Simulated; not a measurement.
# MnO2 (1T sheet): how robust is the cRPA U?

Wanted: the sensitivity and cost of U and J for MnO2 (1T sheet).

Method: constrained RPA on PBEsol, plane waves, PAW.

## Step 1: The starting structure

The cell holds 3 atoms: 1 Mn and 2 O. Its edges and angles: a = 2.735 Å, b = 2.735 Å, c = 28.557 Å, α = 90.0°, β = 90.0°, γ = 120.0°. Vacuum lies along c.

The structure was relaxed with PBEsol. The structure was generated from a model, not taken from a measurement. The runs that relaxed it are not among those shown. The program's search for lower electronic states was switched off, so nothing shows that the state found is the lowest. The default PAW set here is soft_2. Its files were made with PBE. The Coulomb interaction is cut off across the vacuum.

## Step 2: Base: Mn t2g, bands v2 to c1, 6×6×1 mesh, medium accuracy

Constrained RPA screens the interaction with every transition except those inside the target bands, which a later many-body model would treat itself.

input.yaml

```yaml
crystal:
  lattice:
    - [0.0, -1.93377713, 1.93377713]
    - [1.93377713, 0.0, -1.93377713]
    - [16.48760825, 16.48760825, 16.48760825]
  atoms:
    - { symbol: Mn, position: [0.0, 0.0, 0.3217853089] }
    - { symbol: O, position: [0.3333333333, 0.6666666667, 0.3567021952] }
    - { symbol: O, position: [0.6666666667, 0.3333333333, 0.2868684227] }
  periodic: [true, true, false]
kpoints:
  mp_grid: { grid: [12, 12, 1] }
hamiltonian:
  xc: pbesol
scf:
  occupations: { method: gaussian, width: 0.08 }
  n_extra_bands: 19
  max_iter: 150
  lower_state_search: "off"
output:
  crpa:
    kmesh: [6, 6, 1]
    target_bands: [v2, c1]
    projections: [{ species: Mn, l: d, shell: 3, orbitals: [dxz, dyz, dxy] }]
  local_orbitals:
    kmesh: [12, 12, 1]
    orbitals: [{ species: Mn, l: d, shell: 3, orbitals: [dxz, dyz, dxy] }]
    window: { bands: [v2, c1] }
    seedname: lo
```

Command:

```console
dft run input.yaml --threads 4 --pin off --max-ram 14745MiB --backend cpu --events-out ev --progress --plain --runs-dir out
```

Numbers of over 12 decimals in the logs are rounded to 6 here.

Output:

```text
scf.n_extra_bands = 19 over 14 filled bands (N_el = 27.0): the run solves 33 bands
Engine: dft, aarch64-unknown-linux-gnu
Pseudopotentials: kind: paw
Pseudopotential: Mn, paw, valence charge 15, recommended cutoff 420 eV (normal), Mn.paw
Pseudopotential: O, paw, valence charge 6, recommended cutoff 420 eV (normal), O.paw
Functional definition: PBEsol
  exchange = pbesol_x
  correlation = pbesol_c
Crystal: 3 atoms, lattice volume = 184.966 Å³
Basis set: ecut = 420 eV, 3641 PW (Γ)
Bands: 33, of which v1, the nominal top of the filled ones, is band 14 counted from 1 (13 counted from 0)
Symmetry: 12 space group operations
Space group: P-3m1 (ITA 164), of the structure as read, at distance tolerance 5.7e-5 Å
k-points: 19 of 144
Non-local potential: Mn, projectors of the file, l = 0: 3, l = 1: 2, l = 2: 3, l = 3: 1
Non-local potential: O, projectors of the file, l = 0: 2, l = 1: 2, l = 2: 1
PAW form: soft (Blöchl's): semilocal exchange-correlation on the pseudo side does not see the compensation charge
PAW frozen core: Mn, regenerated for the run's functional, and the local potential with it (the file was generated under x = pbe(κ = 0.804, μ = 0.219515), c = pbe(β = 0.066725))
PAW frozen core: O, regenerated for the run's functional, and the local potential with it (the file was generated under x = pbe(κ = 0.804, μ = 0.219515), c = pbe(β = 0.066725))
PAW one-centre angular grid: Mn, 590 points (default); XC on 64 Gauss nodes
PAW one-centre angular grid: O, 110 points (default); XC on 64 Gauss nodes
Initial density: superposition of atomic densities (neutral atoms: chi_scale 0, normalization atom), corrected by the library's trained network
Initial wavefunctions: pseudopotential atomic-orbital guess
Functional: x = pbesol(κ = 0.804, μ = 0.123457), c = pbesol(β = 0.046)
SCF iter   1: F=—  HF=-4989.389922 eV  |F-HF|=—  |Δ(HF+E_count)|=         —  Δρ=7.98e-3  dr2=9.03e-2  ethr=1.77e-3  ⟨swp⟩=10.4  Hψ=4408  notcnv=0  defer=164
preconditioner: auto → LDOS  [metal: Δε(μ)=0.024 eV  Ē_g=18.405 eV  σ=0.080 eV  W_gap=0.17  n_scr=16 (ndim 8)  ℏωp=11.9 eV  f_vac=0.825  D(μ)=5.73/eV (n_scr^D=20)  β→1.0]
SCF iter   2: F=—  HF=-4989.376933 eV  |F-HF|=—  |Δ(HF+E_count)|=   1.30e-2  Δρ=5.60e-3  dr2=2.93e-2  ethr=3.34e-4  ⟨swp⟩=4.6  Hψ=1507  notcnv=0  defer=207
SCF iter   3: F=—  HF=-4989.371424 eV  |F-HF|=—  |Δ(HF+E_count)|=   5.51e-3  Δρ=1.94e-3  dr2=6.09e-3  ethr=1.09e-4  ⟨swp⟩=3.0  Hψ=918  notcnv=0  defer=207
SCF iter   4: F=—  HF=-4989.372054 eV  |F-HF|=—  |Δ(HF+E_count)|=   6.30e-4  Δρ=1.18e-3  dr2=9.76e-4  ethr=2.26e-5  ⟨swp⟩=2.4  Hψ=639  notcnv=0  defer=207
SCF iter   5: F=—  HF=-4989.372119 eV  |F-HF|=—  |Δ(HF+E_count)|=   6.51e-5  Δρ=2.48e-4  dr2=9.82e-5  ethr=3.61e-6  ⟨swp⟩=2.8  Hψ=781  notcnv=0  defer=207
SCF iter   6: F=—  HF=-4989.372244 eV  |F-HF|=—  |Δ(HF+E_count)|=   1.25e-4  Δρ=7.63e-5  dr2=1.09e-5  ethr=3.64e-7  ⟨swp⟩=2.8  Hψ=951  notcnv=0  defer=207
SCF iter   7: F=-4989.372257 eV  HF=-4989.372256 eV  |F-HF|=7.24e-7  |Δ(HF+E_count)|=   1.19e-5  Δρ=1.06e-5  dr2=6.90e-8  ethr=3.70e-10  ⟨swp⟩=21.6  Hψ=6662  notcnv=0
SCF 1 converged in 7 iterations: F = -4989.372257 eV  dr2 = 6.90e-8
[...]
NSCF: frozen V_eff on 22 k-points
NSCF: frozen V_eff on 7 k-points
[...]
cRPA screening: q 1/36
cRPA screening: q 2/36
cRPA screening: q 8/36 (q-point 3)
cRPA screening: q 14/36 (q-point 4)
cRPA screening: q 17/36 (q-point 8)
cRPA screening: q 23/36 (q-point 9)
cRPA screening: q 35/36 (q-point 15)
SCF converged after 7 iterations
Free energy (F): -4989.372257 eV
Harris-Foulkes:  -4989.372256 eV  (|F-HF|=7.24e-7)
Internal energy: -4989.354056 eV  (E = F + TS)
E sigma→0 (E₀):  -4989.363156 eV
Entropy (-TS):   -0.018201 eV (-6.067 meV/atom)
Fermi energy:    -7.009126 eV
--- Per-component energies (eV) ---
  E_band       = -775.117304
  E_kinetic    = 653.121851
  E_local      = -65959.932619  (includes V_loc(G=0)·N_el)
  E_nonlocal   = 332.912492
  E_hartree    = 32444.024548
  E_xc         = -259.022712
  E_vxc        = -332.673550  (∫ρ·V_xc dr)
  E_paw        = -1567.519287  (= ΣΔE_a)
  E_vpaw       = -356.614684  (= ΣTr[D̂ρ^β])
  E_aug_tail   = 0.004726  (compensation charges beyond the density's cutoff)
  E_ewald      = 29366.816719
  E_core_change = 0.240226  (= ΣΔE_core)
  E_smearing   = -0.018201  (= −TS)
  E_closure    = 0.000000  (closes the sum)
  Σ components = -4989.372257   (vs F -4989.372257, Δ=0.00e0)
--- Band table (eV; the first three rows and the last of 19) ---
  k-point 0: bands = [... 10 lower, -8.8895, -8.8895, -8.0734, -8.0734, -6.3031, -3.6706, -3.6706, -0.5321, ... 15 higher]
  k-point 1: bands = [... 10 lower, -9.4184, -9.2724, -7.8142, -7.7131, -6.2894, -3.8914, -3.7172, -0.3164, ... 15 higher]
  k-point 2: bands = [... 10 lower, -9.8179, -9.1173, -7.6124, -7.2475, -6.2813, -4.3325, -3.8126, 0.2868, ... 15 higher]
  k-point 18: bands = [... 10 lower, -11.0125, -10.6877, -7.5575, -6.6464, -6.6464, -4.1429, -4.1429, 6.9955, ... 15 higher]
  the weakly bound empty levels are not read free of the cell's end (no_gap_told)
--- cRPA (band scheme, projected local orbitals): target bands 13..15 (1-based), 3 Wannier function(s), 6×6×1 mesh, 30 bands' worth read of 35 solved, ecut_chi 136.0 eV, v(q+G=0) probe_charge, pair densities all_electron ---
  bands read: the sum over 30 bands ends inside a degenerate multiplet in 2 slots, whose members it reads at an even weight; the widest, k=14: bands 30 to 31 (counted from 1) at 1/2 each
  χ-basis size per q: N_G = 646..709
  window electrons = 3.0000, filled by tetrahedron_uncorrected; constrained ε̄⁻¹(q = 0, 0) head = 0.668384; min gauge Gram eig = 0.5982
  Kanamori averages over each shell's own Wannier functions (sites counted from 0, functions from 1):
    Site 0, 3D, 3 of 5 d orbitals (Wannier functions 1, 2, 3; wannier90's mr 2, 3, 5):
      screened: U = 4.0455 eV, U' = 3.1469 eV, J = 0.4266 eV
      screened, to within: U = 1.0e-2 eV, U' = 1.0e-2 eV, J = 9.4e-4 eV
      bare: V = 17.3415 eV, V' = 16.0697 eV, J = 0.5894 eV
  Hermiticity witness max|P − P†| over intra, direct and exchange elements: 1.60e-14 eV (screened), 9.03e-18 eV (bare)
  Reality witness max|Im| over intra, direct and exchange elements: 6.11e-17 eV (screened), 2.33e-17 eV (bare)
```

It took 51 s on 4 threads of Arm Neoverse V1, shared host; peak memory 1.3 GiB; 3.2 min of CPU time.

Numbers from this step:

```yaml
u: 4.046 eV
u_prime_inter_orbital: 3.147 eV
j: 0.4266 eV
bare_v: 17.34 eV
bare_j: 0.5894 eV
stated_bound_on_u: 0.009912 eV
u_over_bare_v: 0.2333
electrons_in_the_window: 3.000
head_of_the_constrained_inverse_dielectric_matrix: 0.6684
least_eigenvalue_of_the_projection_s_overlap: 0.5982
target_functions: 3
bands_in_the_sums: 30
r_m_s_miss_of_the_model_bands: 0.003666 eV
width_of_the_target_bands: 1.794 eV
weight_of_the_projected_orbitals_in_the_window: 0.7870
```

On the Mn t2g shell, screening brings the on-site interaction from 17.3 eV down to U = 4.05 eV.

## Step 3: Changed: 9×9×1 mesh

input.yaml: that of step 2 with these lines changed.

```diff
@@ -21,9 +21,4 @@
   crpa:
-    kmesh: [6, 6, 1]
+    kmesh: [9, 9, 1]
     target_bands: [v2, c1]
     projections: [{ species: Mn, l: d, shell: 3, orbitals: [dxz, dyz, dxy] }]
-  local_orbitals:
-    kmesh: [12, 12, 1]
-    orbitals: [{ species: Mn, l: d, shell: 3, orbitals: [dxz, dyz, dxy] }]
-    window: { bands: [v2, c1] }
-    seedname: lo
```

Output:

```text
[...]
Crystal: 3 atoms, lattice volume = 184.966 Å³
Basis set: ecut = 420 eV, 3641 PW (Γ)
Bands: 33, of which v1, the nominal top of the filled ones, is band 14 counted from 1 (13 counted from 0)
Symmetry: 12 space group operations
[...]
k-points: 19 of 144
[...]
SCF iter   1: F=—  HF=-4989.389922 eV  |F-HF|=—  |Δ(HF+E_count)|=         —  Δρ=7.98e-3  dr2=9.03e-2  ethr=1.77e-3  ⟨swp⟩=10.4  Hψ=4408  notcnv=0  defer=164
[...]
SCF iter   7: F=-4989.372257 eV  HF=-4989.372256 eV  |F-HF|=7.24e-7  |Δ(HF+E_count)|=   1.19e-5  Δρ=1.06e-5  dr2=6.90e-8  ethr=3.70e-10  ⟨swp⟩=21.6  Hψ=6662  notcnv=0
SCF 1 converged in 7 iterations: F = -4989.372257 eV  dr2 = 6.90e-8
[...]
NSCF: frozen V_eff on 12 k-points
[...]
cRPA screening: q 1/81
cRPA screening: q 2/81
cRPA screening: q 8/81 (q-point 3)
cRPA screening: q 14/81 (q-point 4)
cRPA screening: q 20/81 (q-point 5)
[...]
Internal energy: -4989.354056 eV  (E = F + TS)
E sigma→0 (E₀):  -4989.363156 eV
Entropy (-TS):   -0.018201 eV (-6.067 meV/atom)
Fermi energy:    -7.009126 eV
[...]
--- Band table (eV; the first three rows and the last of 19) ---
  k-point 0: bands = [... 10 lower, -8.8895, -8.8895, -8.0734, -8.0734, -6.3031, -3.6706, -3.6706, -0.5321, ... 15 higher]
  k-point 1: bands = [... 10 lower, -9.4184, -9.2724, -7.8142, -7.7131, -6.2894, -3.8914, -3.7172, -0.3164, ... 15 higher]
  k-point 2: bands = [... 10 lower, -9.8179, -9.1173, -7.6124, -7.2475, -6.2813, -4.3325, -3.8126, 0.2868, ... 15 higher]
  k-point 18: bands = [... 10 lower, -11.0125, -10.6877, -7.5575, -6.6464, -6.6464, -4.1429, -4.1429, 6.9955, ... 15 higher]
  the weakly bound empty levels are not read free of the cell's end (no_gap_told)
[...]
χ-basis size per q: N_G = 644..709
[...]
Site 0, 3D, 3 of 5 d orbitals (Wannier functions 1, 2, 3; wannier90's mr 2, 3, 5):
      screened: U = 4.0445 eV, U' = 3.1496 eV, J = 0.4248 eV
      screened, to within: U = 7.2e-3 eV, U' = 7.2e-3 eV, J = 7.3e-4 eV
      bare: V = 17.2715 eV, V' = 16.0039 eV, J = 0.5875 eV
[...]
[key lines of the parts left out:]
SCF converged after 7 iterations
Free energy (F): -4989.372257 eV
```

It took 2.7 min on 4 threads; peak memory 1.4 GiB.

Numbers from this step:

```
U                                                 : 4.044 eV
U prime (inter-orbital)                           : 3.150 eV
J                                                 : 0.4248 eV
bare V                                            : 17.27 eV
bare J                                            : 0.5875 eV
stated bound on U                                 : 0.007130 eV
U over bare V                                     : 0.2342
electrons in the window                           : 3
head of the constrained inverse dielectric matrix : 0.6843
least eigenvalue of the projection's overlap      : 0.5913
target functions                                  : 3
bands in the sums                                 : 30
width of the target bands                         : 1.794 eV
weight of the projected orbitals in the window    : 0.7870
```

On the Mn t2g shell, screening brings the on-site interaction from 17.3 eV down to U = 4.04 eV.

## Step 4: Changed: accuracy high

input.yaml: that of step 3 with these lines changed.

```diff
@@ -21,4 +21,5 @@
   crpa:
-    kmesh: [9, 9, 1]
+    kmesh: [6, 6, 1]
     target_bands: [v2, c1]
     projections: [{ species: Mn, l: d, shell: 3, orbitals: [dxz, dyz, dxy] }]
+    accuracy: high
```

Output:

```text
[...]
Crystal: 3 atoms, lattice volume = 184.966 Å³
Basis set: ecut = 420 eV, 3641 PW (Γ)
Bands: 33, of which v1, the nominal top of the filled ones, is band 14 counted from 1 (13 counted from 0)
Symmetry: 12 space group operations
[...]
k-points: 19 of 144
[...]
the weakly bound empty levels are not read free of the cell's end (no_gap_told)
[...]
χ-basis size per q: N_G = 646..709
[...]
Site 0, 3D, 3 of 5 d orbitals (Wannier functions 1, 2, 3; wannier90's mr 2, 3, 5):
      screened: U = 4.0469 eV, U' = 3.1481 eV, J = 0.4268 eV
      screened, to within: U = 9.1e-4 eV, U' = 9.1e-4 eV, J = 7.4e-5 eV
      bare: V = 17.3415 eV, V' = 16.0697 eV, J = 0.5894 eV
[...]
[key lines of the parts left out:]
SCF converged after 7 iterations
Free energy (F): -4989.372257 eV
Fermi energy:    -7.009126 eV
```

Wall time 68 s (4 threads); peak memory 1.3 GiB; 4.2 min of CPU time.

This step gave:

```
U                                                 : 4.047 eV
U prime (inter-orbital)                           : 3.148 eV
J                                                 : 0.4268 eV
bare V                                            : 17.34 eV
bare J                                            : 0.5894 eV
stated bound on U                                 : 9.02e-4 eV
U over bare V                                     : 0.2334
electrons in the window                           : 3.000
head of the constrained inverse dielectric matrix : 0.6684
least eigenvalue of the projection's overlap      : 0.5982
target functions                                  : 3
bands in the sums                                 : 30
width of the target bands                         : 1.794 eV
weight of the projected orbitals in the window    : 0.7870
```

On the Mn t2g shell, screening brings the on-site interaction from 17.3 eV down to U = 4.05 eV.

## Step 5: Changed: accuracy low

input.yaml: that of step 4 with these lines changed.

```diff
@@ -24,2 +24,2 @@
     projections: [{ species: Mn, l: d, shell: 3, orbitals: [dxz, dyz, dxy] }]
-    accuracy: high
+    accuracy: low
```

Output:

```text
[...]
Crystal: 3 atoms, lattice volume = 184.966 Å³
Basis set: ecut = 420 eV, 3641 PW (Γ)
Bands: 33, of which v1, the nominal top of the filled ones, is band 14 counted from 1 (13 counted from 0)
Symmetry: 12 space group operations
[...]
k-points: 19 of 144
[...]
the weakly bound empty levels are not read free of the cell's end (no_gap_told)
[...]
χ-basis size per q: N_G = 646..709
[...]
Site 0, 3D, 3 of 5 d orbitals (Wannier functions 1, 2, 3; wannier90's mr 2, 3, 5):
      screened: U = 4.0325 eV, U' = 3.1359 eV, J = 0.4256 eV
      screened, to within: U = 7.0e-2 eV, U' = 7.0e-2 eV, J = 6.6e-3 eV
      bare: V = 17.3415 eV, V' = 16.0697 eV, J = 0.5894 eV
[...]
[key lines of the parts left out:]
SCF converged after 7 iterations
Free energy (F): -4989.372257 eV
Fermi energy:    -7.009126 eV
```

Elapsed: 38 s, on 4 threads; peak memory 1.2 GiB.

This step gave:

```
U                                                 : 4.032 eV
U prime (inter-orbital)                           : 3.136 eV
J                                                 : 0.4256 eV
bare V                                            : 17.34 eV
bare J                                            : 0.5894 eV
stated bound on U                                 : 0.06951 eV
U over bare V                                     : 0.2325
electrons in the window                           : 3.000
head of the constrained inverse dielectric matrix : 0.6684
least eigenvalue of the projection's overlap      : 0.5982
target functions                                  : 3
bands in the sums                                 : 30
width of the target bands                         : 1.794 eV
weight of the projected orbitals in the window    : 0.7870
```

On the Mn t2g shell, screening brings the on-site interaction from 17.3 eV down to U = 4.03 eV.

## Step 6: Changed: spin-orbit coupling, which the program doesn't serve

This step: constrained RPA on PBEsol with spin-orbit coupling, plane waves, PAW.

input.yaml: that of step 5 with these lines changed.

```diff
@@ -19,2 +19,5 @@
   lower_state_search: "off"
+magnetization:
+  noncollinear: true
+  spin_orbit: true
 output:
@@ -24,2 +27 @@
     projections: [{ species: Mn, l: d, shell: 3, orbitals: [dxz, dyz, dxy] }]
-    accuracy: low
```

Output:

```text
Error: output.crpa with magnetization.noncollinear: true — the cRPA pipeline runs scalar-band solve channels only (unpolarised or collinear) — spinor oscillator elements are not implemented; use a collinear or unpolarised deck, or drop the output.crpa: request
```

Run time: 0.03 s. Hardware: 4 threads; peak memory 0.034 GiB.

The program refused the input before any cycle.

The program's message: “Error: output.crpa with magnetization.noncollinear: true — the cRPA pipeline runs scalar-band solve channels only (unpolarised or collinear) — spinor oscillator elements are not implemented; use a col …”

The fault put into this input: spin-orbit coupling, which the program doesn't serve.

[end of part 1 of 2]

[Paths, hosts, dates, memory and timing lines, banners, echoed tables and standing remarks are left out of the program output.]

[Logs are printed without paths, hosts, clocks, repeated set-up lines and the standing remarks that a program may print on its own settings, such as how far it seeks lower states.]

[Runs of the session that timed out or met a known fault of the program may be left out.]

[Hosts, paths, dates, database ids (printed as entryN), source tags and the programs' standing remarks are cut or masked in the printed files.]
